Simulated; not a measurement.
# CCH3 on Al(100), bridge start, 2x2 cell: photoemission fingerprints, part 2 of 3

What would XPS and UPS show for CCH3 on Al(100), bridge start, 2x2 cell?

DFT, PBE, plane-wave PAW, default files, scalar-relativistic.

So far, work function, upper face (eV): step 2 (the clean face) 4.27; step 3 (relaxing the atoms) 3.79.

**4. Layer-resolved bands, DOS and potential (continued)**

Peaks of A(k,E) at the labelled points: for each region the eleven nearest the zero at most, each over 6 % of that point's highest, less those above the energy where the solved bands run out; weight and spread sum the levels within three half widths or 0.3 eV, so near peaks share levels. Peaks of the spectral function, the first 40 of 123 rows:

```tsv
point	weight on	E (eV)	A (1/eV)	weight near the peak	rms spread of levels (eV)
M	total	-6.1	0.813	0.581	0.15
M	total	-2.6	4.502	2.059	0.058
M	total	-1.76	4.591	2.48	0.15
M	total	-1.24	4.6	2.667	0.145
M	total	-0.42	4.962	2.962	0.115
M	total	0.04	2.579	2.419	0.212
M	total	0.54	1.538	1.185	0.204
M	total	0.88	2.439	1.531	0.221
M	total	1.46	4.562	2.716	0.144
M	total	2.14	1.818	0.66	0.03
M	total	3.4	3.962	3.693	0.255
M	top	-3.12	0.109	0.112	0.192
M	top	-2.72	0.196	0.116	0.194
M	top	-2.12	0.114	0.064	0.177
M	top	-1.46	0.283	0.189	0.191
M	top	-1.22	0.232	0.196	0.186
M	top	-0.56	0.334	0.212	0.216
M	top	0.54	0.262	0.14	0.16
M	top	0.88	0.156	0.183	0.276
M	top	1.46	0.282	0.195	0.177
M	top	2.14	0.251	0.099	0.012
M	top	3.02	0.231	0.202	0.235
M	middle	-2.6	2.714	1.229	0.039
M	middle	-1.76	2.278	1.246	0.147
M	middle	-1.26	2.567	1.479	0.14
M	middle	-0.42	2.617	1.555	0.112
M	middle	0.88	1.162	0.67	0.205
M	middle	1.46	2.06	1.217	0.14
M	middle	2.16	0.625	0.204	0.035
M	middle	3.4	1.863	1.704	0.252
M	bottom	-2.6	1.252	0.562	0.067
M	bottom	-1.76	1.836	0.883	0.105
M	bottom	-1.22	1.352	0.714	0.13
M	bottom	-0.42	1.721	0.993	0.111
M	bottom	0.04	1.162	0.958	0.215
M	bottom	0.88	0.906	0.514	0.192
M	bottom	1.46	1.653	0.953	0.138
M	bottom	2.14	0.725	0.278	0.03
M	bottom	3.4	1.504	1.29	0.234
Γ	total	-6.38	2.231	1.218	0.106
```

The DOS has structure finer than the step of the table below, so its rows give means over 1 eV, whole bins alone (the curve runs from -16.3 to 3.38 eV). Peaks (eV: height): total -6.2: 13.8, 1.7: 12.3, 2.6: 11.1, 3.0: 12.6; Al 3p -0.6: 7.36, 1.6: 8.09, 2.6: 7.01, 3.0: 7.31; Al 3s -3.9: 3.00, -2.9: 2.93, 1.7: 2.99, 3.0: 2.79; C 2p -10.1: 0.830, -6.1: 5.19; H 1s -14.4: 1.60, -10.1: 0.456, -6.1: 2.28.

DOS against E, zero at the Fermi level; means over each step; values in states/eV/cell:

```tsv
E (eV)	total	Al 3p	Al 3s	C 2p	H 1s	C 2s
-15	0.393	0.0190	0.00649	0.0276	0.0903	0.245
-14	1.61	0.0779	0.0263	0.113	0.369	1.00
-13	0	0	0	0	0	0
-12	0	0	0	0	0	0
-11	0.548	0.132	0.361	0.0181	0.00735	0.0288
-10	3.34	1.10	1.05	0.353	0.195	0.626
-9	3.12	1.73	1.15	0.0786	0.0421	0.113
-8	3.97	2.42	1.37	0.0954	0.0269	0.0469
-7	4.94	2.84	1.51	0.423	0.120	0.0219
-6	9.56	3.67	1.91	2.77	1.11	0.00787
-5	6.53	3.81	1.97	0.587	0.0955	0.0138
-4	6.97	4.19	2.24	0.369	0.0608	0.0269
-3	7.88	4.88	2.31	0.451	0.0889	0.0294
-2	8.77	5.81	2.12	0.567	0.0897	0.0305
-1	9.22	6.01	2.27	0.576	0.0732	0.0293
0	8.94	5.61	2.23	0.615	0.0652	0.0320
1	9.44	5.97	2.34	0.409	0.0507	0.0433
2	10.5	6.69	2.50	0.250	0.0422	0.0423
```

This run's widths, added to any smearing of the DOS itself: Gaussian 0.45 eV, Lorentzian 0.2 eV plus 0.05 an eV of depth. Table of intensity by binding energy, zero at the Fermi level; values in % of the maximum within 13 eV:

```tsv
binding energy (eV)	21.2 eV	40.8 eV	1486.7 eV	8047.8 eV	9251.7 eV
-1	1.09	1.23	3.94	3.82	3.81
0	12.8	14.4	46.9	45.3	45.2
1	23.3	26.3	96.8	94.2	94.1
2	22.7	25.4	91.5	88.9	88.8
3	20.5	22.9	99.8	99.8	99.8
4	18.7	20.7	93.8	95.3	95.4
5	28.7	30.6	81.7	82.5	82.6
6	92.6	92.7	77.9	76.2	76.2
7	27.8	29.0	63.5	63.5	63.5
8	9.32	10.9	57.8	58.2	58.2
9	7.85	10.6	50.7	49.1	49.0
10	16.3	24.2	62.6	50.5	49.9
11	4.48	6.89	22.9	20.4	20.3
12	-	2.77	7.08	5.55	5.49
13	-	3.95	7.91	4.68	4.55
14	-	18.2	32.5	15.1	14.4
15	-	12.4	22.0	10.2	9.76
16	-	2.64	4.91	2.57	2.48
```

Maxima picked by a test of local sharpness, so broad peaks and shoulders can be missing; peaks within 0.45 eV of a curve's cut are left out. Valence peaks, by row:

```tsv
photon energy (eV)	binding energy (eV)	height (% of the maximum within 13 eV)	main shell	its share (%)
21.2	10.05	16.57	C 2p	54.71
21.2	6.15	100	C 2p	76.26
21.2	1.7	23.18	C 2p	79.37
21.2	0.9	23.38	C 2p	80.55
40.8	14.4	25.57	C 2s	72.47
40.8	10.05	24.59	C 2s	46.35
40.8	6.15	100	C 2p	85.01
40.8	1.65	26.08	C 2p	78.64
40.8	0.8	26.38	C 2p	79.63
1487	14.4	45.16	C 2s	94.25
1487	10.05	63	Al 3s	51.34
1487	6.1	78.12	Al 3s	77.46
1487	4.95	81.74	Al 3s	80.5
1487	3.85	95.86	Al 3s	80.78
1487	2.95	100	Al 3s	79.05
1487	0.8	97.72	Al 3s	75.25
8048	14.4	20.58	C 2s	89.51
8048	10	50.54	Al 3s	75.91
8048	4.95	82.63	Al 3s	95.34
8048	3.85	97.27	Al 3s	95.27
8048	2.95	100	Al 3s	94.8
8048	0.85	94.6	Al 3s	93.77
9252	14.4	19.58	C 2s	89.05
9252	10	50.03	Al 3s	77.09
9252	4.95	82.66	Al 3s	95.87
9252	3.85	97.32	Al 3s	95.79
9252	2.95	100	Al 3s	95.38
9252	0.85	94.49	Al 3s	94.47
```

The planar mean, electrostatic potential oscillates, so the rows of the table below give means over windows of 2.05 Å about each position, cut where the curve ends. Its maxima inside the range that stand out by 2 % of the span (Å: eV): 1.5: 4.28, 8.5: -2.11, 10.6: -2.11, 12.6: -2.12, 14.5: -1.96, 17.6: 3.05. Its minima: 7.6: -5.91, 9.5: -6.11, 11.6: -6.07, 13.5: -6.12, 15.6: -5.91, 18.6: -0.0973.

From the Fermi level. The planar mean, electrostatic potential by z; means over each step:

z (Å), planar mean, electrostatic potential (eV) and a bar from the least value:
```
     1.02       4.21 ##############################
     3.07       4.28 ##############################
     5.12       3.96 #############################
     7.17      -3.43 ####
     9.22      -4.66 
    11.28      -4.61 
    13.32      -4.62 
    15.37      -4.38 #
    17.42       1.06 ###################
    19.47       2.54 ########################
    21.52       3.79 ############################
    23.57       3.79 ############################
    25.62       3.87 #############################
```

Shapes are the site's partial DOS without matrix elements, which overweights lines from ligand s bands. The intensity by emission energy less the core level's binding energy, zero at the Fermi level; read off at these points; 7 of 9 lines; values in % of the unpolarised maximum:

```tsv
emission energy less the core level's binding energy (eV)	C K	C K, E along x	C K, E along y	C K, E along z	Al K-beta	Al K-beta, E along x	Al K-beta, E along y
-16.00	0.444	0.137	0.112	1.08	0.807	0.882	0.729
-15.50	0.771	0.153	0.124	2.04	1.00	1.12	0.844
-15.00	1.81	0.174	0.138	5.13	1.38	1.60	1.02
-14.50	3.70	0.200	0.154	10.7	1.86	2.22	1.25
-14.00	2.75	0.221	0.174	7.84	1.85	2.16	1.36
-13.50	1.22	0.246	0.198	3.23	1.70	1.90	1.48
-13.00	0.800	0.281	0.227	1.89	1.84	2.00	1.73
-12.50	0.756	0.326	0.263	1.68	2.21	2.39	2.14
-12.00	0.902	0.385	0.309	2.01	2.89	3.13	2.82
-11.50	1.35	0.465	0.369	3.21	4.24	4.62	4.13
-11.00	2.84	0.579	0.450	7.49	7.28	8.08	7.06
-10.50	7.68	0.752	0.565	21.7	13.1	14.9	12.5
-10.12	11.5	0.925	0.679	33.0	18.0	20.4	17.1
-10.00	11.4	0.989	0.723	32.6	19.3	21.7	18.4
-9.50	7.25	1.38	0.972	19.4	24.6	26.1	23.8
-9.00	4.99	2.07	1.38	11.5	30.1	31.4	30.2
-8.50	4.77	3.24	2.07	9.02	35.2	36.8	36.2
-8.00	6.75	5.74	3.44	11.1	41.9	42.4	42.2
-7.50	10.8	12.0	6.61	13.9	46.8	47.9	48.0
-7.00	24.2	36.7	17.3	18.5	50.1	52.4	52.8
-6.50	74.1	116	74.0	31.7	55.6	57.2	57.9
-6.32	93.8	130	112	39.2	58.0	59.2	59.9
-6.12	99.1	113	137	47.4	59.9	60.9	61.1
-6.00	91.9	92.0	132	51.5	60.7	61.8	61.5
-5.50	43.8	28.6	44.5	58.4	63.5	67.3	64.5
-5.00	27.2	14.3	13.7	53.6	66.7	72.9	69.0
-4.50	20.7	11.5	7.40	43.2	67.7	73.3	71.2
-4.00	16.9	15.4	6.49	28.7	75.1	78.8	81.5
-3.50	15.7	22.5	6.78	17.9	79.6	81.6	86.2
-3.00	19.0	35.1	9.31	12.6	86.9	90.3	93.3
-2.50	20.8	42.3	10.8	9.34	92.6	95.4	98.1
-2.22	21.8	43.7	13.4	8.31	95.2	95.2	97.4
-2.00	22.2	42.5	16.8	7.27	97.0	94.0	96.0
-1.50	22.5	34.3	27.9	5.32	99.9	92.7	94.7
-1.00	23.4	28.9	37.3	4.10	99.0	91.8	92.5
-0.62	23.7	22.2	45.2	3.75	96.6	90.8	91.5
-0.50	23.5	19.4	47.5	3.58	92.1	86.2	87.3
-0.42	23.2	17.6	48.3	3.42	88.0	82.0	83.3
0.00	13.0	7.98	28.0	1.69	50.7	45.7	46.9
0.50	1.52	1.31	2.57	0.509	15.5	14.2	14.5
1.00	0.642	0.698	0.844	0.370	7.10	6.68	6.80
```

Window up to 3.4 eV. Shell moments, by row:

```tsv
element	shell	occupied states an atom	centre of occupied part (eV)	rms width of occupied part (eV)	centre up to the window's top (eV)	rms width up to the window's top (eV)
H	1s	0.7989	-7.549	3.886	-6.511	4.764
C	2s	1.117	-11.87	3.371	-10.61	5.156
C	2p	3.364	-5.138	2.803	-4.225	3.446
Al	3s	0.9639	-4.703	2.962	-2.717	3.908
Al	3p	1.967	-4.04	2.784	-1.946	3.624
```

Shapes are the site's partial DOS without matrix elements, which overweights lines from ligand s bands. Emission peaks, by row:

```tsv
line	energy (eV)	height (%)
C K	-10.05	11.62
C K	-6.15	100
C K	-1.7	22.79
C K	-0.65	23.74
C K, E along x	-6.3	130.7
C K, E along x	-2.25	43.8
C K, E along y	-6.1	138
C K, E along y	-0.4	48.36
C K, E along z	-14.4	11.15
C K, E along z	-10.1	33.22
C K, E along z	-5.55	58.56
Al K-beta	-1.55	100
Al K-beta	-0.85	99.44
Al K-beta, E along x	-2.4	95.7
Al K-beta, E along x	-0.8	93.04
Al K-beta, E along y	-2.45	98.27
Al K-beta, E along y	-0.8	93.41
Al K-beta, E along z	-5.8	59.24
Al K-beta, E along z	-1.1	112.6
Al L2,3	-7.25	61.85
Al L2,3	-5	81.32
Al L2,3	-3.85	97.55
Al L2,3	-2.95	100
Al L2,3	-0.75	95.3
```

Table of broadened DOS, unweighted empty DOS by E, zero at the Fermi level; read off at these points:

E (eV), broadened DOS, unweighted empty DOS (states/eV/cell) and a bar:
```
    -0.93        0.0 
    -0.82        0.0 
    -0.62        0.0 
    -0.53        0.1 
    -0.42        0.2 #
    -0.33        0.6 ##
    -0.12        2.5 #######
    -0.03        4.2 ###########
     0.07        6.0 ################
     0.17        7.6 #####################
     0.38        9.5 ##########################
     0.47        9.7 ##########################
     0.57        9.7 ##########################
     0.78        9.2 #########################
     0.88        9.0 ########################
     0.97        9.0 ########################
     1.07        9.2 #########################
     1.27        9.8 ###########################
     1.38       10.3 ############################
     1.48       10.7 #############################
     1.68       11.1 ##############################
     1.77       10.9 ##############################
     1.88       10.5 #############################
     1.98       10.2 ############################
     2.17        9.8 ###########################
     2.27        9.9 ###########################
     2.38       10.0 ###########################
     2.48       10.2 ############################
     2.67       10.4 ############################
     2.77       10.6 #############################
```

Recipe: projected DOS times atomic cross section and asymmetry factor (unpolarised light, 60° from the beam), occupied states only, Fermi edge at 20 K, a Lorentzian width of 0.2 eV growing by 0.05 eV per eV of binding energy, and a resolution of 0.45 eV. Each atom is damped by exp[−depth/(λ cos θ)], θ = 60° from the normal, λ from the universal curve. Curves are cut 10 eV under the photon energy, above any shell that the free atom's threshold puts out of reach, or at the lower edge of the window: 11.2 eV at 21.2 eV, 16.4 eV at 40.8 eV, 16.4 eV at 1486.7 eV, 16.4 eV at 8047.8 eV and 16.4 eV at 9251.7 eV. Matrix elements of the solid and inelastic losses aren't modelled, nor non-dipole terms, which matter above 3 keV.

How the area divides among the shells (%):

```tsv
shell	21.2 eV	40.8 eV	1486.7 eV	8047.8 eV	9251.7 eV
H 1s	15.7	8.6	0.1	0.0	0.0
C 2s	2.5	15.4	13.6	6.3	6.0
C 2p	74.9	68.3	1.2	0.1	0.1
Al 3s	3.8	3.3	69.8	89.7	90.5
Al 3p	3.1	4.3	15.3	3.9	3.4
```

Cross sections used, in Mb an electron:

```tsv
shell	21.2 eV	40.8 eV	1486.7 eV	8047.8 eV	9251.7 eV
H 1s	1.9	0.29	3.0e-6	9.6e-9	6.0e-9
C 2s	0.58	0.56	3.1e-4	2.0e-6	1.3e-6
C 2p	2.7	0.84	9.8e-6	1.2e-8	6.5e-9
Al 3s	0.15	0.15	3.5e-4	4.3e-6	2.9e-6
Al 3p	0.070	0.10	4.0e-5	1.0e-7	5.9e-8
```

Regions along c: top from 16.3 to 22.8 Å, middle from 10.6 to 15.7 Å, bottom from 3.5 to 10.1 Å. The top region begins above the slab's first layer, so it holds the added atoms alone, and the space between regions isn't listed.

States with weight above 0.08 nearest the zero at Γ of the zone, within the window kept, -7.9 to 3.7 eV (levels that the program groups as degenerate share a row):

```tsv
E (eV)	weight, total	weight, top	weight, middle	weight, bottom
-3.97	0.65	0.08	0.22	0.28
-3.13	0.24	0.02	0.08	0.13
-2.20	0.33	0.05	0.11	0.13
-2.03	0.44	0.07	0.15	0.17
-1.01	0.09	0.03	0.03	0.02
0.94	0.80	0.13	0.31	0.34
1.17	0.14	0.04	0.04	0.05
2.78	0.89	0.52	0.11	0.21
3.37	0.19	0.05	0.03	0.07
3.49	0.80	0.28	0.08	0.22
```

States with weight above 0.08 nearest the zero at X of the zone, within the window kept, -7.9 to 3.7 eV (levels that the program groups as degenerate share a row):

```tsv
E (eV)	weight, total	weight, top	weight, middle	weight, bottom
-1.80	0.14	0.01	0.07	0.04
-1.47	0.36	0.03	0.18	0.13
-1.19	0.27	0.04	0.12	0.10
-1.01	0.22	0.01	0.12	0.08
-0.49	0.15	0.03	0.05	0.05
0.31	0.48	0.08	0.18	0.17
0.54	0.67	0.04	0.22	0.36
0.94	0.13	0.03	0.04	0.05
1.17	0.24	0.01	0.08	0.13
1.46	0.34	0.04	0.12	0.15
```

The largest force component on a free atom is 0.088 eV/Å, so the geometry isn't quite at rest for these settings. At the Fermi level the DOS is 7.86 states/eV a cell, and on the broadened curves Al 3p holds 62 % of the total there.

**5. Core holes**

XPS shifts tell sites apart. Each chosen atom gets a core hole in a self-consistent pass of its own.

input.yaml reads:

```yaml
crystal:
  lattice:
    - [5.713422792, 0.0, 0.0]
    - [0.0, 5.713422792, 0.0]
    - [0.0, 0.0, 26.41]
  atoms:
    - { symbol: H, position: [0.4313132735, 6.66458e-05, 0.7129956085] }
    - { symbol: H, position: [0.161244437, 0.1538010176, 0.7112858519] }
    - { symbol: H, position: [0.1613463524, 0.8461516256, 0.7112844604] }
    - { symbol: C_h, position: [0.2549847509, 9.8353e-06, 0.6962118095] }
    - { symbol: C_h, position: [0.2559396974, 9.327e-06, 0.6395145109] }
    - { symbol: Al, position: [-0.0047313154, 9.456e-07, 0.5916026428] }
    - { symbol: Al_h, position: [0.5126220683, -1.3963e-06, 0.5911760612] }
    - { symbol: Al_h, position: [-0.0025370977, 0.49999954, 0.5912907773] }
    - { symbol: Al, position: [0.4938714338, 0.4999973039, 0.5919637688] }
    - { symbol: Al, position: [0.249985582, 0.2474923853, 0.5133485735] }
    - { symbol: Al, position: [0.7499487331, 0.2502463602, 0.5141630963] }
    - { symbol: Al, position: [0.2499856853, 0.7525064514, 0.5133488556] }
    - { symbol: Al, position: [0.7499489445, 0.7497529502, 0.5141632433] }
    - { symbol: Al_h, position: [0.0, 0.0, 0.436955699] }
    - { symbol: Al, position: [0.5, 0.0, 0.436955699] }
    - { symbol: Al, position: [0.0, 0.5, 0.436955699] }
    - { symbol: Al, position: [0.5, 0.5, 0.436955699] }
    - { symbol: Al, position: [0.25, 0.25, 0.360469519] }
    - { symbol: Al, position: [0.75, 0.25, 0.360469519] }
    - { symbol: Al, position: [0.25, 0.75, 0.360469519] }
    - { symbol: Al, position: [0.75, 0.75, 0.360469519] }
    - { symbol: Al, position: [0.0, 0.0, 0.28398334] }
    - { symbol: Al, position: [0.5, 0.0, 0.28398334] }
    - { symbol: Al, position: [0.0, 0.5, 0.28398334] }
    - { symbol: Al, position: [0.5, 0.5, 0.28398334] }
kpoints:
  mp_grid: { grid: [8, 8, 1] }
scf:
  occupations: { method: fermi_dirac, width: 0.05 }
  n_extra_bands: 19
hamiltonian:
  xc: pbe
  pseudopotentials: { kind: paw }
output:
  forces: true
  write_potential: true
  volumetric_format: []
  core_levels:
    shells: { C_h: "1s", Al_h: "2p" }
    counted_from: fermi_level
    add_spin: false
efield:
  axis: 3
  dipole_correction: true
```

The run is started by

```console
> dft run input.yaml --threads 4 --pin off --max-ram 12288MiB --backend cpu --events-out ev --progress --plain --runs-dir out
```

Run time: 7.6 min. Hardware: 4 threads of Arm Neoverse V1, shared host; peak memory 2.3 GiB.

Each level is the free energy with the hole less that without it. The electron goes to the Fermi level, so the difference is a binding energy from E_F. The hole's nearest image is 5.7 Å away, and the holes carry no spin, so absolute levels are rough.

```tsv
atom	region	shell	level (eV)	shift (eV)	potential at nucleus, shift (V)	j lines (eV)	doubts
C4	adsorbate	1s	284.13	+2.76	+0.04	-	-
C5	adsorbate	1s	281.37	+0.00	+0.00	-	-
Al7	layer 1	2p	72.64	-0.30	-0.48	72.92 / 72.50	-
Al8	layer 1	2p	72.86	-0.08	+0.07	73.14 / 72.73	-
Al14	layer 3	2p	72.95	+0.00	+0.00	73.22 / 72.81	-
```

Levels of p, d and f shells are means over their two j lines, weighted by degeneracy; the splitting comes from the atom's own solve. Shifts count from the last listed atom of each element. A higher potential at the nucleus binds core electrons more tightly, so that column is a rough initial-state shift.

The C 1s lines of the listed atoms alone (other atoms of the cell aren't counted), as Gaussians 0.5 eV wide, no depth weighting. The intensity by C 1s level; read off at these points:

```tsv
C 1s level (eV)	intensity (%)
280.250	0
280.500	0.0209
280.750	1.35
281.000	21.3
281.250	84.3
281.368	100.0
281.500	83.8
281.750	20.9
282.000	1.31
282.250	0.0207
282.500	0
282.750	0
283.000	0
283.250	0.0185
283.500	1.22
283.750	20.0
284.000	82.6
284.138	100.0
284.250	85.4
284.500	22.1
284.750	1.45
285.000	0.0235
285.250	0
```

[end of part 2 of 3]

[Logs are printed without paths, hosts, clocks, repeated set-up lines and the standing remarks that a program may print on its own settings, such as how far it seeks lower states.]

[Hosts, paths, dates, database ids (printed as entryN), source tags and the programs' standing remarks are cut or masked in the printed files.]

[Maps of the electrostatic potential energy from the program leave out the sawtooth potential of an applied field or a dipole correction, so their vacuum need not be flat; work functions include it.]
